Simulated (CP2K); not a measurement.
# Core excitations of cyclopropene

Wanted: line positions and strengths at the C K edge of cyclopropene.

Main program and level: CP2K 2026.2; linear-response TDDFT with core-valence separation, all-electron GAPW.

## 1. The starting structure

Bond lengths: C1–C2 1.302 Å, C1–C3 1.430 Å, C2–C3 1.430 Å, C1–H4 1.062 Å, C2–H5 1.062 Å, C3–H6 1.079 Å, C3–H7 1.079 Å. Angles: C1–C2–C3 62.9°, C1–C2–H5 149.2°, C3–C2–H5 147.8°, C2–C1–C3 62.9°, C2–C1–H4 149.2°, C3–C1–H4 147.8°, C1–C3–C2 54.1°, C1–C3–H6 117.3°, C1–C3–H7 117.3°, C2–C3–H6 117.3°, C2–C3–H7 117.3°, H6–C3–H7 118.0°.

## 2. Relaxing the start structure

The start structure is a rough guess, built from the bonding pattern.

The input, run.inp:

```
&GLOBAL
  PROJECT mol
  RUN_TYPE GEO_OPT
  PRINT_LEVEL LOW
  PREFERRED_DIAG_LIBRARY SCALAPACK
&END GLOBAL
&MOTION
  &GEO_OPT
    OPTIMIZER BFGS
    MAX_ITER 60
    MAX_FORCE 6.0E-4
    MAX_DR 6.0E-3
    RMS_DR 3.0E-3
  &END GEO_OPT
&END MOTION
&FORCE_EVAL
  &DFT
    BASIS_SET_FILE_NAME BASIS_MOLOPT_UZH
    POTENTIAL_FILE_NAME POTENTIAL_UZH
    CHARGE 0
    &MGRID
      CUTOFF 320
      REL_CUTOFF 40
    &END MGRID
    &SCF
      EPS_SCF 1.0E-6
      MAX_SCF 60
    &END SCF
    &XC
      &XC_FUNCTIONAL PBE
      &END XC_FUNCTIONAL
    &END XC
  &END DFT
  &SUBSYS
    &CELL
      ABC 11 11 11
      PERIODIC XYZ
    &END CELL
    &TOPOLOGY
      &CENTER_COORDINATES
      &END CENTER_COORDINATES
    &END TOPOLOGY
    &COORD
      C    -0.517200    0.669600    0.097900
      C    -0.580300   -0.618700   -0.076500
      C     0.723200   -0.033500   -0.014100
      H    -1.015100    1.597700    0.230700
      H    -1.166700   -1.496600   -0.188200
      H     1.290200   -0.183900    0.891800
      H     1.266000    0.065400   -0.941600
    &END COORD
    &KIND C
      BASIS_SET TZV2P-MOLOPT-PBE-GTH-q4
      POTENTIAL GTH-PBE-q4
    &END KIND
    &KIND H
      BASIS_SET TZV2P-MOLOPT-PBE-GTH-q1
      POTENTIAL GTH-PBE-q1
    &END KIND
  &END SUBSYS
&END FORCE_EVAL
```

Command:

```bash
> OMP_NUM_THREADS=2 cp2k.psmp -i run.inp -o run.out
```

Numbers of over 12 decimals in the logs are rounded to 6 here.

The program printed:

```text
 [... set-up and first SCF ...]
    12 DIIS/Diag.  0.69E-06    0.6     0.00000073       -19.3250998646 -1.98E-10
  *** SCF run converged in    12 steps ***
  Electronic density on regular grids:        -16.0000000001       -0.0000000001
  Core density on regular grids:               15.9999999987       -0.0000000013
  Total charge density on r-space grids:       -0.0000000014
  Total charge density g-space grids:          -0.0000000014
  Overlap energy of the core charge distribution:               4.2379e-06
[...]
Total charge density on r-space grids:       -0.0000000014
  Total charge density g-space grids:          -0.0000000014
  Overlap energy of the core charge distribution:               3.21142e-06
  Self energy of the core charge distribution:                -45.620363
  Core Hamiltonian energy:                                     14.420022
  Hartree energy:                                              18.457310
  Exchange-correlation energy:                                 -6.592393
  Total energy:                                               -19.335420
 ENERGY| Total FORCE_EVAL ( QS ) energy [hartree]            -19.335420
```

It took 53 s on 2 threads of Arm Neoverse V2, shared host; peak memory 0.72 GiB; 86 s of CPU time.

The optimisation converged. Bond lengths (Å): C1–C2 1.300, C1–C3 1.517, C2–C3 1.517, C–H 1.083 to 1.096.

## 3. C K edge, PBEh(45%), aug-cc-pVTZ

One atom of each bonding pattern is excited: C1 (bonded to 2 C and H), counted 2 times and C3 (bonded to 2 C and 2 H).

The input, run.inp:

```
&GLOBAL
  PROJECT mol
  RUN_TYPE ENERGY
  PRINT_LEVEL LOW
  PREFERRED_DIAG_LIBRARY SCALAPACK
&END GLOBAL
&FORCE_EVAL
  &DFT
    BASIS_SET_FILE_NAME EMSL_BASIS_SETS
    POTENTIAL_FILE_NAME POTENTIAL
    AUTO_BASIS RI_XAS MEDIUM
    CHARGE 0
    &MGRID
      CUTOFF 300
      REL_CUTOFF 50
      NGRIDS 5
    &END MGRID
    &QS
      METHOD GAPW
    &END QS
    &POISSON
      PERIODIC NONE
      PSOLVER WAVELET
    &END POISSON
    &SCF
      SCF_GUESS ATOMIC
      EPS_SCF 1.0E-07
      MAX_SCF 60
    &END SCF
    &XC
      &XC_FUNCTIONAL
        &HYB_GGA_XC_PBEH
          _BETA 0.45
        &END HYB_GGA_XC_PBEH
      &END XC_FUNCTIONAL
      &HF
        FRACTION 0.45
        &MEMORY
          MAX_MEMORY 3600
        &END MEMORY
      &END HF
    &END XC
    &XAS_TDP
      &DONOR_STATES
        DEFINE_EXCITED BY_INDEX
        ATOM_LIST 1 3
        STATE_TYPES 1s 1s
        N_SEARCH 3
        LOCALIZE
      &END DONOR_STATES
      TAMM_DANCOFF T
      N_EXCITED 30
      GRID C 150 200
      &KERNEL
        RI_REGION 3
        &XC_FUNCTIONAL
          &HYB_GGA_XC_PBEH
            _BETA 0.45
          &END HYB_GGA_XC_PBEH
        &END XC_FUNCTIONAL
        &EXACT_EXCHANGE
          FRACTION 0.45
        &END EXACT_EXCHANGE
      &END KERNEL
    &END XAS_TDP
    &LOCALIZE
    &END LOCALIZE
  &END DFT
  &SUBSYS
    &CELL
      ABC 12 12 12
      PERIODIC NONE
    &END CELL
    &TOPOLOGY
      &CENTER_COORDINATES
      &END CENTER_COORDINATES
    &END TOPOLOGY
    &COORD
      C    -0.567730    0.673619    0.097087
      C    -0.633626   -0.613469   -0.076347
      C     0.768171   -0.037317   -0.015522
      H    -1.068949    1.623367    0.235635
      H    -1.226408   -1.512932   -0.187740
      H     1.375231   -0.190086    0.884190
      H     1.353311    0.056818   -0.937304
    &END COORD
    &KIND C
      BASIS_SET aug-cc-pVTZ
      POTENTIAL ALL
    &END KIND
    &KIND H
      BASIS_SET aug-cc-pVTZ
      POTENTIAL ALL
    &END KIND
  &END SUBSYS
&END FORCE_EVAL
```

The program printed:

```text
[banner, memory and clock lines left out]
 [... set-up lines ...]
 [... banner ...]
 TOTAL NUMBERS AND MAXIMUM NUMBERS
  Total number of            - Atomic kinds:                                   2
                             - Atoms:                                          7
                             - Shell sets:                                    75
                             - Shells:                                        78
                             - Primitive Cartesian functions:                110
                             - Cartesian basis functions:                    265
                             - Spherical basis functions:                    230
  Maximum angular momentum of the orbital basis functions:                     3
 SCF PARAMETERS         Density guess:                                    ATOMIC
                        max_scf:                                              60
                        max_scf_history:                                       0
                        max_diis:                                              4
                        eps_scf:                                        1.00E-07
                        eps_scf_history:                                0.00E+00
                        eps_diis:                                       1.00E-01
                        eps_eigval:                                     1.00E-05
                        level_shift [a.u.]:                             0.000000
                        Mixing method:                           DIRECT_P_MIXING
                        No outer SCF
 Extrapolation method: initial_guess
 Number of electrons:                                                         22
 Number of occupied orbitals:                                                 11
 Number of molecular orbitals:                                                11
 Number of orbital functions:                                                230
 Number of independent orbital functions:                                    230
 SCF WAVEFUNCTION OPTIMIZATION
  Step     Update method      Time    Convergence         Total energy    Change
     1 P_Mix/Diag. 0.40E+00   14.6     0.22687793      -117.3051396814 -1.17E+02
     2 P_Mix/Diag. 0.40E+00    2.9     0.16227288      -116.8791967298  4.26E-01
     3 P_Mix/Diag. 0.40E+00    2.9     0.11032424      -116.6945280338  1.85E-01
     4 P_Mix/Diag. 0.40E+00    2.9     0.07204704      -116.6113614189  8.32E-02
     5 DIIS/Diag.  0.67E-02    2.9     0.05001916      -116.5717272242  3.96E-02
     6 DIIS/Diag.  0.18E-02    2.9     0.00029057      -116.5273886602  4.43E-02
     7 DIIS/Diag.  0.15E-02    2.9     0.00144218      -116.5273899283 -1.27E-06
     8 DIIS/Diag.  0.14E-02    2.9     0.00043442      -116.5273926286 -2.70E-06
     9 DIIS/Diag.  0.11E-03    2.9     0.00005829      -116.5273937390 -1.11E-06
    10 DIIS/Diag.  0.11E-04    2.9     0.00001317      -116.5273937584 -1.93E-08
    11 DIIS/Diag.  0.28E-05    3.0     0.00000165      -116.5273937586 -2.45E-10
    12 DIIS/Diag.  0.38E-05    2.9     0.00000076      -116.5273937586 -5.19E-12
    13 DIIS/Diag.  0.10E-05    2.9     0.00000037      -116.5273937586 -5.03E-12
    14 DIIS/Diag.  0.18E-06    2.9     0.00000009      -116.5273937586 -5.68E-13
  *** SCF run converged in    14 steps ***
  Electronic density on regular grids:        -16.7865606186        5.2134393814
  Core density on regular grids:               22.0000000000       -0.0000000000
  Hard and soft densities (Lebedev):         -152.6708464164     -147.4574070698
  Total Rho_soft + Rho1_hard - Rho1_soft      -21.9999999652
  Total charge density (r-space):               0.0000000348
  Total Rho_soft + Rho0_soft (g-space):         0.0000000007
  Overlap energy of the core charge distribution:               1.30202e-05
  Self energy of the core charge distribution:                -92.980136
  Core Hamiltonian energy:                                    -20.110353
  Hartree energy:                                              38.262728
  Exchange-correlation energy:                                 -4.220662
  Hartree-Fock Exchange energy:                                -7.603346
  GAPW| Exc from hard and soft atomic rho1:                    -5.741942
  GAPW| local Eh = 1 center integrals:                        -24.133696
  Total energy:                                              -116.527394
  !===========================================================================!
  !                              XAS TDP                                      !
  !    Starting TDDFPT driven X-rays absorption spectroscopy calculations     !
  !===========================================================================!
  # Create and initialize the XAS_TDP environment
 LOCALIZE| The spread relative to a set of orbitals is computed
 LOCALIZE| Orbitals to be localized: Those with index between          1 and        3
 LOCALIZE| Spread defined by the Berry phase operator
 LOCALIZE| Optimal unitary transformation generated by Jacobi algorithm
  XAS_TDP| Reference calculation: Restricted Closed-Shell Kohn-Sham
  XAS_TDP| Tamm-Dancoff Approximation (TDA): On
  XAS_TDP| Transition Dipole Representation: VELOCITY
  XAS_TDP| EPS_PGF_XAS: 1.0E-05 (= EPS_PGF_ORB)
  XAS_TDP| EPS_FILTER: 1.0E-10
  XAS_TDP| Radial Grid(s) Info: Kind,  na,  nr
                                   C, 150, 200
  XAS_TDP| RI Region's Radius:  3.00 Ang
  XAS_TDP| XC Kernel Functional(s) used for the kernel:
 [... set-up lines ...]
  XAS_TDP| Exact Exchange Kernel: Yes
  EXACT_EXCHANGE| Scale: 0.450
  EXACT_EXCHANGE| Potential : Coulomb
  EXACT_EXCHANGE| EPS_SCREENING: 1.0E-08
  XAS_TDP| Overlap matrix occupation:  1.00
  # Localizing core orbitals for better identification
    Spread Functional     sum_in -w_i ln(|z_in|^2)    sum_in w_i(1-|z_in|^2)
                          sum_in w_i(1-|z_in|^2)/n
    Initial Spread (Berry) :                 3.3883346064        3.2135096921
                                             1.0711698974
    Localization by iterative Jacobi rotation
    Localization  for spin   1 converged in      2 iterations
    Spread Functional     sum_in -w_i ln(|z_in|^2)    sum_in w_i(1-|z_in|^2)
                          sum_in w_i(1-|z_in|^2)/n
    Total Spread (Berry) :                   0.2957912638        0.2954184148
                                             0.0984728049
  # Diagonalize localized MOs wrt the KS matrix in the subspace of each excited
    atom for better donor state identification.
  # Assign the relevant subset of the    3  lowest energy MOs to excited atoms
                    Associated    Associated        Distance to   MO spread (Ang^2)
  Spin  MO index    atom index     atom kind    MO center (Ang)   -w_i ln(|z_ij|^2)
     1         1             1             C          7.413E-05           2.762E-02
     1         3             3             C          1.194E-04           2.760E-02
  # Integrating the xc kernel on the atomic grids ...
      Excited atom, natoms in RI_REGION:
                 1                    7
                 3                    7
  # Computing the RI 3-center Coulomb integrals ...
  # Computing the RI 3-center Exchange integrals for batch    1(/   1) of 2 atoms of kind: C
  # Start of calculations for donor state of type 1s for atom   1 of kind C
    The following localized MO(s) have been associated with the donor state(s)
    based on the overlap with the components of a minimal STO basis:
                                             Spin   MO index     overlap(sum)
                                                1          1          1.00563
    The next best overlap for spin 1 is 0.00000 for MO with index    1
    Mulliken population analysis retricted to the associated MO(s) yields:
                                                  Spin  MO index     charge
                                                     1         1      1.007
    Calculations done:
    First singlet XAS excitation energy (eV):                281.005159
  # Start of calculations for donor state of type 1s for atom   3 of kind C
    The following localized MO(s) have been associated with the donor state(s)
    based on the overlap with the components of a minimal STO basis:
                                             Spin   MO index     overlap(sum)
                                                1          3          1.00231
    The next best overlap for spin 1 is 0.00000 for MO with index    1
    Mulliken population analysis retricted to the associated MO(s) yields:
                                                  Spin  MO index     charge
                                                     1         3      1.003
    Calculations done:
    First singlet XAS excitation energy (eV):                283.288710
  !===========================================================================!
  !     End of TDDFPT driven X-rays absorption spectroscopy calculations      !
  !===========================================================================!
 ENERGY| Total FORCE_EVAL ( QS ) energy [hartree]           -116.527394
```

It took 64 s on 2 threads; peak memory 2.9 GiB.

230 basis functions. The leading line of an atom is its first one with 35 % of the strongest within 2.5 eV of its lowest line over the strength cut. The first lines with a strength over 0.0015, states within 0.01 eV together:

```csv
atom,energy (eV),states,"strength, one atom"
"C1 (bonded to 2 C and H), 2 alike",281.00,1,0.0528
,284.33,1,0.0070
,284.88,1,0.0053
,285.34,1,0.0017
,285.80,1,0.0286
,285.96,1,0.0067
,286.35,1,0.0018
C3 (bonded to 2 C and 2 H),284.22,1,0.0028
,284.58,1,0.0234
,284.81,1,0.0177
,285.02,1,0.0022
,285.44,1,0.0234
,286.15,2,0.0142
,286.57,1,0.0045
```

On this uncorrected scale the thresholds (GW2X ionisation energy less its shift, from the run below) lie at C1 286.2 and C3 286.0 eV; lines above them are discretised continuum.

Broadened with Gaussians of full width 0.5 eV, alike atoms added (oscillator strength per eV; rows of zeros left out):

```csv
E (eV),sum,C1,C3
280.50,0.012,0.012,0.000
280.75,0.097,0.097,0.000
281.00,0.198,0.198,0.000
281.25,0.102,0.102,0.000
281.50,0.013,0.013,0.000
283.75,0.001,0.001,0.000
284.00,0.012,0.008,0.004
284.25,0.044,0.025,0.020
284.50,0.078,0.023,0.055
284.75,0.086,0.020,0.066
285.00,0.058,0.020,0.038
285.25,0.052,0.015,0.036
285.50,0.092,0.049,0.043
285.75,0.142,0.122,0.020
286.00,0.119,0.095,0.024
286.25,0.064,0.036,0.028
286.50,0.063,0.040,0.023
286.75,0.078,0.040,0.038
287.00,0.066,0.023,0.043
287.25,0.034,0.012,0.023
287.50,0.016,0.005,0.010
287.75,0.024,0.006,0.018
288.00,0.042,0.023,0.020
288.25,0.048,0.031,0.017
288.50,0.026,0.013,0.013
288.75,0.018,0.006,0.012
289.00,0.033,0.011,0.022
289.25,0.045,0.023,0.022
289.50,0.039,0.020,0.019
289.75,0.022,0.009,0.013
290.00,0.010,0.006,0.004
290.25,0.012,0.012,0.000
290.50,0.025,0.023,0.002
290.75,0.031,0.025,0.006
291.00,0.062,0.052,0.010
291.25,0.091,0.076,0.015
291.50,0.079,0.058,0.021
291.75,0.059,0.022,0.037
292.00,0.052,0.012,0.040
```

## 4. GW2X correction, C K edge

Changed: GW2X switched on. The orbitals of the earlier run with this functional and basis are copied in, so most of the SCF is skipped.

run.inp, as its differences from that of step 3:

```diff
@@ -25,3 +25,3 @@
     &SCF
-      SCF_GUESS ATOMIC
+      SCF_GUESS RESTART
       EPS_SCF 1.0E-07
@@ -64,2 +64,4 @@
       &END KERNEL
+      &GW2X
+      &END GW2X
     &END XAS_TDP
```

The program printed:

```text
 [... SCF ...]
 Total energy:                                              -116.527394
 [...]
  # Start of calculations for donor state of type 1s for atom   1 of kind C
    The following localized MO(s) have been associated with the donor state(s)
    based on the overlap with the components of a minimal STO basis:
                                             Spin   MO index     overlap(sum)
                                                1          1          1.00563
    The next best overlap for spin 1 is 0.00000 for MO with index    1
    Mulliken population analysis retricted to the associated MO(s) yields:
                                                  Spin  MO index     charge
                                                     1         1      1.007
    - GW2X correction for donor MO with spin  1 and MO index    1:
                             iteration                convergence (eV)
                                     1                       12.251178
                                     2                        2.313270
                                     3                        0.031881
                                     4                        0.000005
      Final GW2X shift for this donor MO (eV):   4.484271
    Calculations done:
    First singlet XAS excitation energy (eV):                285.489424
    Ionization potentials for XPS (GW2X):                    290.676426
  # Start of calculations for donor state of type 1s for atom   3 of kind C
    The following localized MO(s) have been associated with the donor state(s)
    based on the overlap with the components of a minimal STO basis:
                                             Spin   MO index     overlap(sum)
                                                1          3          1.00231
    The next best overlap for spin 1 is 0.00000 for MO with index    1
    Mulliken population analysis retricted to the associated MO(s) yields:
                                                  Spin  MO index     charge
                                                     1         3      1.003
    - GW2X correction for donor MO with spin  1 and MO index    3:
                             iteration                convergence (eV)
                                     1                       12.434966
                                     2                        1.824753
                                     3                        0.017230
                                     4                        0.000001
      Final GW2X shift for this donor MO (eV):   4.786314
    Calculations done:
    First singlet XAS excitation energy (eV):                288.075028
    Ionization potentials for XPS (GW2X):                    290.823947
  !===========================================================================!
  !     End of TDDFPT driven X-rays absorption spectroscopy calculations      !
  !===========================================================================!
 ENERGY| Total FORCE_EVAL ( QS ) energy [hartree]           -115.857769
```

Run time: 30 s. Hardware: 2 threads; peak memory 3.2 GiB.

The closing ENERGY line (-115.858 Ha) differs from the SCF total energy (-116.527 Ha); it is printed after the GW2X step and isn't used here.

Against PBEh(45%) in aug-cc-pVTZ, the leading lines move by +4.49 eV (C1, to 285.49) and +4.78 eV (C3, to 289.36).

```csv
atom,GW2X shift (eV),core ionisation energy (eV),leading line (eV),term value (eV)
C1,4.48,290.68,285.49,5.19
C3,4.79,290.82,289.36,1.46
```

[end of part 1 of 2]

[Banner, clock and machine lines of the logs are left out without a mark of their own.]

[Logs are printed without paths, hosts, clocks, repeated set-up lines and the standing remarks that a program may print on its own settings, such as how far it seeks lower states.]

[Hosts, paths, dates, database ids (printed as entryN), source tags and the programs' standing remarks are cut or masked in the printed files.]
